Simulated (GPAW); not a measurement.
# Settings that the conductance of a C chain with an O atom bridging one bond needs, part 2 of 3

Aim: the cheapest settings that leave the conductance of a C chain with an O atom bridging one bond unchanged.

GPAW 26.7.0; GPAW LCAO, PAW setups; Landauer transmission from Green's functions with principal layers (ASE), zero bias.

So far, transmission at the Fermi level (one spin): step 2 (the reference run) 0.441; step 3 (9 atoms, SCF mesh 1×1×7) 0.441; step 4 (11 atoms, SCF mesh 1×1×6) 0.437; step 5 (17 atoms, SCF mesh 1×1×4) 0.440; step 6 (21 atoms, SCF mesh 1×1×3) 0.442.

### Step 8. Varying the energy step: de = 0.2

The thermal integrals interpolate T(E), so the step must resolve what lies within a few kT of the Fermi level.

This step: GPAW LCAO, PAW setups; Landauer transmission from Green's functions with principal layers (ASE), zero bias (GPAW 26.7.0).

System of this step: C chain with an O atom bridging one bond. The cell holds 13 atoms: 12 C and 1 O. Its edges and angles: a = 9.000 Å, b = 9.000 Å, c = 15.560 Å, α = 90.0°, β = 90.0°, γ = 90.0°. Regions: left lead, 6 atoms (6 C); channel, 1 atom (1 O); right lead, 6 atoms (6 C). Vacuum lies along a and b. The structure is stacked along c, and the current runs across the ab planes.

run.py reads:

```python
import json
import numpy as np
from ase import Atoms
from ase.transport.calculators import TransportCalculator
from gpaw import GPAW, FermiDirac
from gpaw.lcao.tools import get_lcao_hamiltonian
from scipy.linalg import eigh

# The junction with lead layers at both ends, along the third cell vector
device = Atoms(
    ['C', 'C', 'C', 'C', 'C', 'C', 'O', 'C', 'C', 'C', 'C', 'C', 'C'],
    positions=[
        [4.50000, 4.50000, 0.64000],
        [4.50000, 4.50000, 1.92000],
        [4.50000, 4.50000, 3.20000],
        [4.50000, 4.50000, 4.48000],
        [4.50000, 4.50000, 5.76000],
        [4.50000, 4.50000, 7.04000],
        [5.40613, 4.50000, 7.78000],
        [4.50000, 4.50000, 8.52000],
        [4.50000, 4.50000, 9.80000],
        [4.50000, 4.50000, 11.08000],
        [4.50000, 4.50000, 12.36000],
        [4.50000, 4.50000, 13.64000],
        [4.50000, 4.50000, 14.92000]],
    cell=[[9.0, 0.0, 0.0], [0.0, 9.0, 0.0], [0.0, 0.0, 15.56]],
    pbc=True)

# One principal layer of the lead: the first 4 atoms of the device
lead = Atoms(
    ['C', 'C', 'C', 'C'],
    positions=[
        [4.50000, 4.50000, 0.64000],
        [4.50000, 4.50000, 1.92000],
        [4.50000, 4.50000, 3.20000],
        [4.50000, 4.50000, 4.48000]],
    cell=[[9.0, 0.0, 0.0], [0.0, 9.0, 0.0], [0.0, 0.0, 5.12]],
    pbc=True)

settings = dict(mode='lcao', basis='dzp', xc='PBE', h=0.18,
                occupations=FermiDirac(0.1), maxiter=250,
                mixer=dict(beta=0.1, nmaxold=8, weight=100.0),
                convergence=dict(density=0.0001))
energies = np.arange(-2, 2 + 1e-9, 0.2)
eta = 0.0001
n1, n2 = 1, 1
# k and -k transmit alike, so half of the mesh across the current serves
mesh = [(i, j) for i in range(n1) for j in range(n2) if (i, j) <= (-i % n1, -j % n2)]
weights = np.array([1 if (i, j) == (-i % n1, -j % n2) else 2 for i, j in mesh]) / (n1 * n2)

# [... helper functions left out ...]
fermi_lead = ground_state(lead, (1, 1, 22), 'lead.txt')
fermi_device = ground_state(device, (1, 1, 5), 'device.txt')
# [... loop over the mesh left out, but for ...]
        # Shift the lead onto the potential of the device's first layer
        shift = ((H[:, 0, 0] - H0[:, 0, 0]) / S0[0, 0]).real.mean()
# [...]
kT = 8.617333e-5 * 200
bias = [0.1, 0.2, 0.5, 1.0, 1.5, 2.0]
# [... integrals and printing left out ...]
```

On the command line:

```
$ OMP_NUM_THREADS=1 OPENBLAS_NUM_THREADS=1 python run.py
```

The job ended after 23 s (1 thread of Arm Neoverse V2, shared host; peak memory 0.75 GiB).

This step gave:

```yaml
conductance: 0.4407 G₀
largest_misfit_of_the_first_principal_layer: 0.1403 eV
shift_that_aligns_the_lead: -0.04518 eV
basis_functions_of_the_junction: 169
transmission_at_the_fermi_level_one_spin: 0.4406
```

One spin. Transmission, zone mean against energy, zero at the Fermi level:

```csv
energy (eV),"transmission, zone mean"
-2.00,0.658
-1.80,0.647
-1.60,0.634
-1.40,0.618
-1.20,0.599
-1.00,0.576
-0.80,0.552
-0.60,0.524
-0.40,0.496
-0.20,0.468
0.00,0.441
0.20,0.416
0.40,0.396
0.60,0.380
0.80,0.370
1.00,0.367
1.20,0.369
1.40,0.378
1.60,0.394
1.80,0.416
2.00,0.445
```

Not self-consistent under bias; the bias window is split evenly. Table of current through one cell, from the zero-bias transmission by bias:

| bias (V) | current through one cell, from the zero-bias transmission (μA) |
| --- | --- |
| 0.100 | 3.41 |
| 0.200 | 6.83 |
| 0.500 | 17.1 |
| 1.000 | 34.4 |
| 1.500 | 51.9 |
| 2.000 | 69.9 |

The conductance equals that of the base run to 0.2 %.

### Step 9. Energy step: de = 0.1

run.py: that of step 8 with these lines changed.

```diff
@@ -43,3 +43,3 @@
                 convergence=dict(density=0.0001))
-energies = np.arange(-2, 2 + 1e-9, 0.2)
+energies = np.arange(-2, 2 + 1e-9, 0.1)
 eta = 0.0001
```

Wall time 23 s (1 thread); peak memory 0.75 GiB.

One spin. Table of transmission, zone mean by energy, zero at the Fermi level:

```
energy (eV)  transmission, zone mean
      -2.00                    0.658
      -1.90                    0.653
      -1.80                    0.647
      -1.70                    0.641
      -1.60                    0.634
      -1.50                    0.626
      -1.40                    0.618
      -1.20                    0.599
      -1.10                    0.588
      -1.00                    0.576
      -0.90                    0.564
      -0.80                    0.552
      -0.70                    0.538
      -0.60                    0.524
      -0.50                    0.510
      -0.40                    0.496
      -0.30                    0.482
      -0.20                    0.468
      -0.10                    0.454
       0.00                    0.441
       0.10                    0.428
       0.20                    0.416
       0.30                    0.406
       0.40                    0.396
       0.50                    0.387
       0.60                    0.380
       0.70                    0.375
       0.80                    0.370
       0.90                    0.368
       1.00                    0.367
       1.10                    0.367
       1.20                    0.369
       1.40                    0.378
       1.50                    0.385
       1.60                    0.394
       1.70                    0.404
       1.80                    0.416
       1.90                    0.430
       2.00                    0.445
```

Not self-consistent under bias; the bias window is split evenly. Current through one cell, from the zero-bias transmission against bias:

```
bias (V)  current through one cell, from the zero-bias transmission (μA)
   0.100                                                            3.41
   0.200                                                            6.83
   0.500                                                            17.1
   1.000                                                            34.4
   1.500                                                            51.9
   2.000                                                            69.9
```

The conductance equals that of the base run to 0.2 %.

### Step 10. Energy step: de = 0.025

run.py: that of step 9 with these lines changed.

```diff
@@ -43,3 +43,3 @@
                 convergence=dict(density=0.0001))
-energies = np.arange(-2, 2 + 1e-9, 0.1)
+energies = np.arange(-2, 2 + 1e-9, 0.025)
 eta = 0.0001
```

Elapsed: 26 s, on 1 thread; peak memory 0.75 GiB.

The conductance equals that of the base run to 0.2 %.

### Step 11. Energy step: de = 0.0125

run.py: that of step 10 with these lines changed.

```diff
@@ -43,3 +43,3 @@
                 convergence=dict(density=0.0001))
-energies = np.arange(-2, 2 + 1e-9, 0.025)
+energies = np.arange(-2, 2 + 1e-9, 0.0125)
 eta = 0.0001
```

Run time: 30 s. Hardware: 1 thread; peak memory 0.75 GiB.

The conductance equals that of the base run to 0.2 %.

### Step 12. Convergence in the energy step

This step: convergence of the conductance (GPAW 26.7.0).

The conductance stays at 0.441 G₀ for energy step from 0.0125 to 0.2 eV.

### Step 13. Grid spacing: h = 0.3

The real-space grid carries density and potential; a coarse one breaks translation symmetry along the lead and scatters electrons that should pass.

This step: GPAW LCAO, PAW setups; Landauer transmission from Green's functions with principal layers (ASE), zero bias (GPAW 26.7.0).

run.py: that of step 11 with these lines changed.

```diff
@@ -39,3 +39,3 @@
 
-settings = dict(mode='lcao', basis='dzp', xc='PBE', h=0.18,
+settings = dict(mode='lcao', basis='dzp', xc='PBE', h=0.3,
                 occupations=FermiDirac(0.1), maxiter=250,
@@ -43,3 +43,3 @@
                 convergence=dict(density=0.0001))
-energies = np.arange(-2, 2 + 1e-9, 0.0125)
+energies = np.arange(-2, 2 + 1e-9, 0.05)
 eta = 0.0001
```

Wall time 9.3 s (1 thread); peak memory 0.25 GiB.

This step gave:

```
conductance                                    : 0.4572 G₀
largest coupling past the next principal layer : 9.84e-5 eV
largest misfit of the first principal layer    : 0.1389 eV
shift that aligns the lead                     : -0.04995 eV
transmission at the Fermi level (one spin)     : 0.4573
```

One spin. Table of transmission, zone mean by energy, zero at the Fermi level:

| energy (eV) | transmission, zone mean |
| --- | --- |
| -2.000 | 0.674 |
| -1.800 | 0.663 |
| -1.600 | 0.650 |
| -1.400 | 0.635 |
| -1.200 | 0.617 |
| -1.000 | 0.595 |
| -0.800 | 0.570 |
| -0.600 | 0.543 |
| -0.400 | 0.515 |
| -0.200 | 0.485 |
| 0.000 | 0.457 |
| 0.200 | 0.432 |
| 0.400 | 0.409 |
| 0.600 | 0.392 |
| 0.800 | 0.380 |
| 1.000 | 0.373 |
| 1.200 | 0.373 |
| 1.400 | 0.380 |
| 1.600 | 0.393 |
| 1.800 | 0.412 |
| 2.000 | 0.438 |

Not self-consistent under bias; the bias window is split evenly. Current through one cell, from the zero-bias transmission against bias:

```
bias (V)  current through one cell, from the zero-bias transmission (μA)
   0.100                                                            3.54
   0.200                                                            7.09
   0.500                                                            17.7
   1.000                                                            35.6
   1.500                                                            53.8
   2.000                                                            72.3
```

The conductance, 0.457 G₀, lies 3.8 % above that of the base run.

### Step 14. Varying the grid spacing

run.py: that of step 13 with these lines changed.

```diff
@@ -39,3 +39,3 @@
 
-settings = dict(mode='lcao', basis='dzp', xc='PBE', h=0.3,
+settings = dict(mode='lcao', basis='dzp', xc='PBE', h=0.26,
                 occupations=FermiDirac(0.1), maxiter=250,
```

Run time: 12 s. Hardware: 1 thread; peak memory 0.34 GiB.

Numbers from this step:

* conductance: 0.4416 G₀
* largest coupling past the next principal layer: 1.01e-4 eV
* largest misfit of the first principal layer: 0.1400 eV
* shift that aligns the lead: -0.04570 eV
* transmission at the Fermi level (one spin): 0.4415

One spin. Transmission, zone mean against energy, zero at the Fermi level:

| energy (eV) | transmission, zone mean |
| --- | --- |
| -2.00 | 0.660 |
| -1.85 | 0.651 |
| -1.70 | 0.642 |
| -1.60 | 0.635 |
| -1.45 | 0.623 |
| -1.30 | 0.610 |
| -1.15 | 0.594 |
| -1.05 | 0.583 |
| -0.90 | 0.565 |
| -0.75 | 0.546 |
| -0.60 | 0.525 |
| -0.50 | 0.511 |
| -0.35 | 0.490 |
| -0.20 | 0.469 |
| -0.05 | 0.448 |
| 0.00 | 0.442 |
| 0.05 | 0.435 |
| 0.20 | 0.417 |
| 0.35 | 0.401 |
| 0.50 | 0.388 |
| 0.60 | 0.381 |
| 0.75 | 0.373 |
| 0.90 | 0.368 |
| 1.05 | 0.367 |
| 1.15 | 0.368 |
| 1.30 | 0.373 |
| 1.45 | 0.382 |
| 1.60 | 0.394 |
| 1.70 | 0.404 |
| 1.85 | 0.423 |
| 2.00 | 0.445 |

Not self-consistent under bias; the bias window is split evenly. Table of current through one cell, from the zero-bias transmission by bias:

```csv
bias (V),"current through one cell, from the zero-bias transmission (μA)"
0.100,3.42
0.200,6.84
0.500,17.1
1.000,34.4
1.500,52.0
2.000,70.1
```

The conductance, 0.442 G₀, lies 0.2 % above that of the base run.

### Step 15. Varying the grid spacing

run.py: that of step 14 with these lines changed.

```diff
@@ -39,3 +39,3 @@
 
-settings = dict(mode='lcao', basis='dzp', xc='PBE', h=0.26,
+settings = dict(mode='lcao', basis='dzp', xc='PBE', h=0.22,
                 occupations=FermiDirac(0.1), maxiter=250,
```

Elapsed: 15 s, on 1 thread; peak memory 0.44 GiB.

One spin. Table of transmission, zone mean by energy, zero at the Fermi level:

| energy (eV) | transmission, zone mean |
| --- | --- |
| -2.000 | 0.660 |
| -1.800 | 0.648 |
| -1.600 | 0.635 |
| -1.400 | 0.619 |
| -1.200 | 0.600 |
| -1.000 | 0.578 |
| -0.800 | 0.553 |
| -0.600 | 0.526 |
| -0.400 | 0.497 |
| -0.200 | 0.469 |
| 0.000 | 0.442 |
| 0.200 | 0.417 |
| 0.400 | 0.397 |
| 0.600 | 0.381 |
| 0.800 | 0.371 |
| 1.000 | 0.367 |
| 1.200 | 0.369 |
| 1.400 | 0.378 |
| 1.600 | 0.394 |
| 1.800 | 0.416 |
| 2.000 | 0.445 |

The conductance, 0.442 G₀, lies 0.3 % above that of the base run.

### Step 16. Grid spacing: h = 0.16

run.py: that of step 15 with these lines changed.

```diff
@@ -39,3 +39,3 @@
 
-settings = dict(mode='lcao', basis='dzp', xc='PBE', h=0.22,
+settings = dict(mode='lcao', basis='dzp', xc='PBE', h=0.16,
                 occupations=FermiDirac(0.1), maxiter=250,
```

Run time: 30 s. Hardware: 1 thread; peak memory 0.92 GiB.

The conductance equals that of the base run to 0.2 %.

### Step 17. Varying the grid spacing

run.py: that of step 16 with these lines changed.

```diff
@@ -39,3 +39,3 @@
 
-settings = dict(mode='lcao', basis='dzp', xc='PBE', h=0.16,
+settings = dict(mode='lcao', basis='dzp', xc='PBE', h=0.14,
                 occupations=FermiDirac(0.1), maxiter=250,
```

Elapsed: 42 s, on 1 thread; peak memory 1.3 GiB.

The conductance equals that of the base run to 0.2 %.

### Step 18. Convergence in the grid spacing

This step: convergence of the conductance (GPAW 26.7.0).

The conductance by grid spacing:

```csv
grid spacing (Å),conductance (G₀)
0.1400,0.441
0.1600,0.441
0.1800,0.441
0.2200,0.442
0.2600,0.442
0.3000,0.457
```

### Step 19. Smearing: width = 0.01

Smearing helps the SCF of a metal converge, but it blurs occupations at band edges near the Fermi level.

This step: GPAW LCAO, PAW setups; Landauer transmission from Green's functions with principal layers (ASE), zero bias (GPAW 26.7.0).

run.py: that of step 17 with these lines changed.

```diff
@@ -39,4 +39,4 @@
 
-settings = dict(mode='lcao', basis='dzp', xc='PBE', h=0.14,
-                occupations=FermiDirac(0.1), maxiter=250,
+settings = dict(mode='lcao', basis='dzp', xc='PBE', h=0.18,
+                occupations=FermiDirac(0.01), maxiter=250,
                 mixer=dict(beta=0.1, nmaxold=8, weight=100.0),
```

Wall time 25 s (1 thread); peak memory 0.75 GiB.

This step gave:

| Property | Result |
| --- | --- |
| conductance | 0.4472 G₀ |
| largest coupling past the next principal layer | 1.00e-4 eV |
| largest misfit of the first principal layer | 0.1414 eV |
| shift that aligns the lead | -0.02287 eV |
| transmission at the Fermi level (one spin) | 0.4471 |

One spin. Transmission, zone mean against energy, zero at the Fermi level:

```
energy (eV)  transmission, zone mean
      -2.00                    0.662
      -1.90                    0.657
      -1.80                    0.651
      -1.70                    0.645
      -1.55                    0.634
      -1.45                    0.626
      -1.35                    0.618
      -1.25                    0.609
      -1.15                    0.599
      -1.05                    0.588
      -0.90                    0.571
      -0.80                    0.558
      -0.70                    0.545
      -0.60                    0.531
      -0.50                    0.517
      -0.40                    0.503
      -0.25                    0.482
      -0.15                    0.468
      -0.05                    0.454
       0.00                    0.447
       0.05                    0.441
       0.15                    0.428
       0.25                    0.416
       0.40                    0.401
       0.50                    0.392
       0.60                    0.384
       0.70                    0.377
       0.80                    0.373
       0.90                    0.369
       1.05                    0.367
       1.15                    0.368
       1.25                    0.370
       1.35                    0.374
       1.45                    0.380
       1.55                    0.387
       1.70                    0.401
       1.80                    0.412
       1.90                    0.426
       2.00                    0.440
```

Not self-consistent under bias; the bias window is split evenly. Current through one cell, from the zero-bias transmission against bias:

| bias (V) | current through one cell, from the zero-bias transmission (μA) |
| --- | --- |
| 0.100 | 3.46 |
| 0.200 | 6.93 |
| 0.500 | 17.3 |
| 1.000 | 34.8 |
| 1.500 | 52.6 |
| 2.000 | 70.8 |

The conductance, 0.447 G₀, lies 1.5 % above that of the base run.

### Step 20. Varying the smearing: width = 0.03

run.py: that of step 19 with these lines changed.

```diff
@@ -40,3 +40,3 @@
 settings = dict(mode='lcao', basis='dzp', xc='PBE', h=0.18,
-                occupations=FermiDirac(0.01), maxiter=250,
+                occupations=FermiDirac(0.03), maxiter=250,
                 mixer=dict(beta=0.1, nmaxold=8, weight=100.0),
```

Run time: 24 s. Hardware: 1 thread; peak memory 0.75 GiB.

This step gave:

| Item | Value |
| --- | --- |
| conductance | 0.4464 G₀ |
| shift that aligns the lead | -0.02868 eV |
| transmission at the Fermi level (one spin) | 0.4464 |

One spin. Transmission, zone mean against energy, zero at the Fermi level:

| energy (eV) | transmission, zone mean |
| --- | --- |
| -2.000 | 0.662 |
| -1.800 | 0.650 |
| -1.600 | 0.637 |
| -1.400 | 0.622 |
| -1.200 | 0.603 |
| -1.000 | 0.582 |
| -0.800 | 0.557 |
| -0.600 | 0.531 |
| -0.400 | 0.502 |
| -0.200 | 0.474 |
| 0.000 | 0.446 |
| 0.200 | 0.421 |
| 0.400 | 0.400 |
| 0.600 | 0.383 |
| 0.800 | 0.372 |
| 1.000 | 0.367 |
| 1.200 | 0.369 |
| 1.400 | 0.377 |
| 1.600 | 0.392 |
| 1.800 | 0.413 |
| 2.000 | 0.441 |

(Continued in part 3 of 3.)

[Logs are printed without paths, hosts, clocks, repeated set-up lines and the standing remarks that a program may print on its own settings, such as how far it seeks lower states.]

[Hosts, paths, dates, database ids (printed as entryN), source tags and the programs' standing remarks are cut or masked in the printed files.]
